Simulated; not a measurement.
Records of electronic-structure calculations.

```
! title: Simulated STM of V(100)-p(2x2)-Ce, top site
! method: plane-wave DFT, PBE, built-in PAW; Tersoff-Hamann images (and 3 further levels or steps)
! program: unnamed code
! settings of one run: cutoff 420 eV, 10×10×1 k-mesh, Fermi-Dirac occupations, smearing width 0.05 eV, surface V(100)-p(2x2)-Ce, top site, biases (-0.1, -0.5, -1, 0.1, 0.5, 1) V, heights (2.5, 4) Å, PAW set soft 2
! cost: 6 runs, 58 min in all on 4 threads of Arm Neoverse V2, shared host (the runs of this entry)
! notes: This run has no spin polarisation, although Ce and V can carry a moment. The program’s warnings: xc potential rough in thin density. Windows of 0.1 eV or less hold few states of the mesh, so their images are sensitive to sampling. The in-plane cell was held at the value typed in, not relaxed. The main runs have no spin polarisation; a magnetic state could lie lower and would change these results. Spin-orbit coupling is left out, which matters for the bands of elements this heavy.
! work function: 2.70 eV
! filled states, sample bias -0.1 V, setpoint the mean density at 2.5 Å: corrugation 0.76 Å, highest 1.2 Å off the nearest upper atom (Ce)
! filled states, sample bias -0.1 V, setpoint the mean density at 4 Å: corrugation 0.34 Å, highest 1.5 Å off the nearest upper atom (Ce)
! filled states, sample bias -0.5 V, setpoint the mean density at 4 Å: corrugation 0.90 Å, highest over Ce
! filled states, sample bias -1 V, setpoint the mean density at 2.5 Å: corrugation 1.5 Å, highest over Ce
! filled states, sample bias -1 V, setpoint the mean density at 4 Å: corrugation 0.86 Å, highest over Ce
! empty states, sample bias +0.1 V, setpoint the mean density at 4 Å: corrugation 0.91 Å, highest over Ce
! empty states, sample bias +0.5 V, setpoint the mean density at 2.5 Å: corrugation 1.2 Å, highest 1.5 Å off the nearest upper atom (Ce)
! empty states, sample bias +0.5 V, setpoint the mean density at 4 Å: corrugation 0.69 Å, highest over Ce
! empty states, sample bias +1 V, setpoint the mean density at 4 Å: corrugation 1.9 Å, highest over Ce
CELL_PARAMETERS angstrom
6.04000 0.00000 0.00000
0.00000 6.04000 0.00000
0.00000 0.00000 26.68070
ATOMIC_POSITIONS crystal
V 0.00000 0.00000 0.31858
V 0.00000 0.50000 0.31858
V 0.50000 0.00000 0.31858
V 0.50000 0.50000 0.31858
V 0.25000 0.25000 0.37518
V 0.25000 0.75000 0.37518
V 0.75000 0.25000 0.37518
V 0.75000 0.75000 0.37518
V 0.00000 0.00000 0.42888
V 0.00000 0.50000 0.43043
V 0.50000 0.00000 0.43043
V 0.50000 0.50000 0.43078
V 0.25555 0.25555 0.48686
V 0.25555 0.74445 0.48686
V 0.74445 0.25555 0.48686
V 0.74445 0.74445 0.48686
V 0.00000 0.00000 0.53244
V 0.00000 0.50000 0.53715
V 0.50000 0.00000 0.53715
V 0.50000 0.50000 0.53743
Ce 0.00000 0.00000 0.61257
```

[Logs are printed without paths, hosts, clocks, repeated set-up lines and the standing remarks that a program may print on its own settings, such as how far it seeks lower states.]

[Hosts, paths, dates, database ids (printed as entryN), source tags and the programs' standing remarks are cut or masked in the printed files.]
